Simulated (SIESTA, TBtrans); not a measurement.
# Transport through 9 atomic layers of GaAs(001), As-terminated, between Ag(100) leads (relaxed at zero bias, lead layers held), part 3 of 3

Which level of theory is enough for the transmission of 9 atomic layers of GaAs(001), As-terminated, between Ag(100) leads (relaxed at zero bias, lead layers held)? The current runs along the third cell vector; the first and last atoms are layers of the leads.

SIESTA 5.4.2 and TBtrans 5.4.2; PBE, numerical atomic orbitals (DZP), PseudoDojo norm-conserving files converted to PSML; other levels are named step by step (the session's first sound run).

So far, conductance (G₀): step 5 (transmission at zero bias, case PBE, DZP, periodic) 0.0737. Also open channels of the lead: step 5 1.84.

## (7) T(E) at 0 V, case basis SZP

This step: PBE, numerical atomic orbitals (SZP), PseudoDojo norm-conserving files converted to PSML; Hamiltonian of the periodic cell between leads' self-energies (TBtrans 5.4.2).

The input, TBT.fdf:

```
TS.Voltage 0 eV
TBT.HS DEV.TSHS
%block TBT.k
  12 0 0 0.0
  0 12 0 0.0
  0 0 1 0.0
%endblock TBT.k
%block TBT.Contour.line
  from -1.02 eV to 1.02 eV
  delta 0.04 eV
  method mid-rule
%endblock TBT.Contour.line
TBT.T.Bulk true
TBT.DOS.Gf true
TBT.T.Eig 0
TBT.Elecs.Eta 0.0001 eV
%include DEV.fdf
```

Command:

```console
$ OMP_NUM_THREADS=1 mpirun -n 4 tbtrans TBT.fdf > szp.tbt0.out
```

The log of the run:

```text
[set-up: chosen lines alone; mixer, timer, moment and ruler lines and repeats of a warning are left out throughout]
                           *  WELCOME TO TBtrans  *
reinit: Reading from file TBT.fdf
reinit: System Label: DEV
tbt: Number of transport k-points = 74
tbt: Electronic temperature (reference)             =  300.0000 K
tbt: No applied bias
tbt:           >> Electrodes <<
tbt: >> Left
tbt:   Chemical shift                               =    0.000000 eV
tbt:   Electronic temperature                       =  300.000000 K
[...]
tbt:   Electronic temperature                       =  300.000000 K
tbt:   Electrode self-energy imaginary Eta          =  0.1000E-03 eV
ts:              >> TBtrans contour <<
 Left principal cell is perfect!
 Right principal cell is perfect!
Region (19): [A]-device
  [ 9 -- 27 ]
  [ 1 -- 8 ]
  [ 9 -- 14 ]
  [ 28 -- 35 ]
  [ 21 -- 27 ]
Region (4): [TRI] device region
tbt: [memory] sum of electrode and sparse: 8.643 MB
tbt: Estimated file size of DEV.TBT.nc: 6.732 MB
[...]
Currents (ensure entire Fermi function window):
Left -> Right, V [V] / I [A]:  0.00000     V /  0.00000     A
Left -> Right, V [V] / P [W]:  0.00000     V /  0.00000     W
```

It took 2.1 min on 4 MPI ranks of Arm Neoverse V1, shared host; peak memory 0.21 GiB.

This step gave:

```
transmission at the Fermi level : 0.06429
conductance                     : 0.06684 G₀
conductance per area            : 3.01e13 S/m²
```

One spin. The transmission by energy, zero at the Fermi level:

```
energy (eV)  transmission
     -1.000         0.181
     -0.960         0.185
     -0.920         0.199
     -0.880         0.190
     -0.840         0.158
     -0.800         0.136
     -0.720         0.116
     -0.680         0.109
     -0.640         0.105
     -0.560         0.105
     -0.520         0.108
     -0.440        0.0905
     -0.400        0.0948
     -0.360        0.0607
     -0.280        0.0666
     -0.240        0.0841
     -0.200        0.0623
     -0.120        0.0567
     -0.080        0.0589
     -0.040        0.0614
      0.000        0.0643
      0.040        0.0789
      0.080        0.0710
      0.120        0.0654
      0.200        0.0651
      0.240        0.0667
      0.280        0.0755
      0.360        0.0836
      0.400        0.0820
      0.440        0.0846
      0.520        0.0930
      0.560        0.0980
      0.640         0.109
      0.680         0.115
      0.720         0.121
      0.800         0.134
      0.840         0.141
      0.880         0.148
      0.960         0.163
      1.000         0.172
```

The conductance is 0.0668 G0, 9.3 % under that of the case PBE, DZP, periodic. Per area that is a resistance of 0.0333 Ω µm².

## (8) Levels compared

This step: transmission of one junction over levels of basis, functional and code, with cost (SIESTA post-processed).

The levels are set side by side. They share one geometry, unless a row names other leads, so they differ by the settings that each row names.

Times from shared hosts. Ladder, by row:

```
             level  program  T at E_F, sum over listed spins  conductance (G0)  r.m.s. of T(E) from the first row  core-minutes, all zero-bias steps
PBE, DZP, periodic  TBtrans                          0.07146           0.07366                                  0                              59.61
         basis SZP  TBtrans                          0.06429           0.06684                            0.01087                              21.32
```

1e-10 stands for smaller values and for energies where a level's lead has no channel. The transmission by energy, zero at the Fermi level:

```
energy (eV)  PBE, DZP, periodic  basis SZP
     -1.000               0.199      0.181
     -0.920               0.192      0.199
     -0.800               0.152      0.136
     -0.720               0.132      0.116
     -0.600               0.114      0.103
     -0.520               0.114      0.108
     -0.440              0.0975     0.0905
     -0.320              0.0687     0.0641
     -0.240              0.0894     0.0841
     -0.160              0.0646     0.0586
     -0.040              0.0687     0.0614
      0.000              0.0715     0.0643
      0.040              0.0809     0.0789
      0.080              0.0880     0.0710
      0.160              0.0837     0.0702
      0.240              0.0746     0.0667
      0.320              0.0829     0.0734
      0.440              0.0954     0.0846
      0.520               0.104     0.0930
      0.600               0.115      0.103
      0.720               0.133      0.121
      0.800               0.146      0.134
      0.920               0.168      0.155
      1.000               0.186      0.172
```

## (9) What came out

```yaml
conductance_pbe_dzp_periodic: 0.0737 G₀
conductance_basis_szp: 0.0668 G₀
largest_force_component_left_on_a_free_atom_in_the_relaxation_shown_at_its_settings: 0.0783 eV/Å
```

In words: The conductance is 0.0737 G0 by PBE, DZP, periodic and spans 0.0668 (basis SZP) to 0.0737 G0 (PBE, DZP, periodic) over the 2 levels of the ladder counted here; side tests aren't counted. So the choice hardly matters here. In the case PBE, DZP, periodic the junction passes 4.0 % of what the lead's channels allow. Among rungs that give a conductance the cost spans 21 to 60 core-minutes on shared hosts, where costs within about 30 % count as alike and the number of cycles enters too; among the ladder's rungs the cheapest within 10 % of the conductance by PBE, DZP, periodic is basis SZP, a match at the Fermi level that need not hold over the whole curve. In the case basis SZP T(E) doesn't run one way near the Fermi level; it lies from 0.059 to 0.079 within 0.08 eV. The transverse mesh and the energy step were not refined, so the conductance is not shown to be converged. The barrier is strained to the lead's lattice, with one termination and registry; semilocal functionals give it too small a gap. Of the session's 8 records, 1 is not shown: repeated electrode runs and relaxations, cycles of the same form as earlier ones, some side tests of settings, or summaries that rest on unsound runs.

[Logs are printed without paths, hosts, clocks, repeated set-up lines and the standing remarks that a program may print on its own settings, such as how far it seeks lower states.]

[Hosts, paths, dates, database ids (printed as entryN), source tags and the programs' standing remarks are cut or masked in the printed files.]

[The hand estimate by Mott's formula is printed only where it lies within 25 % of the full integral.]
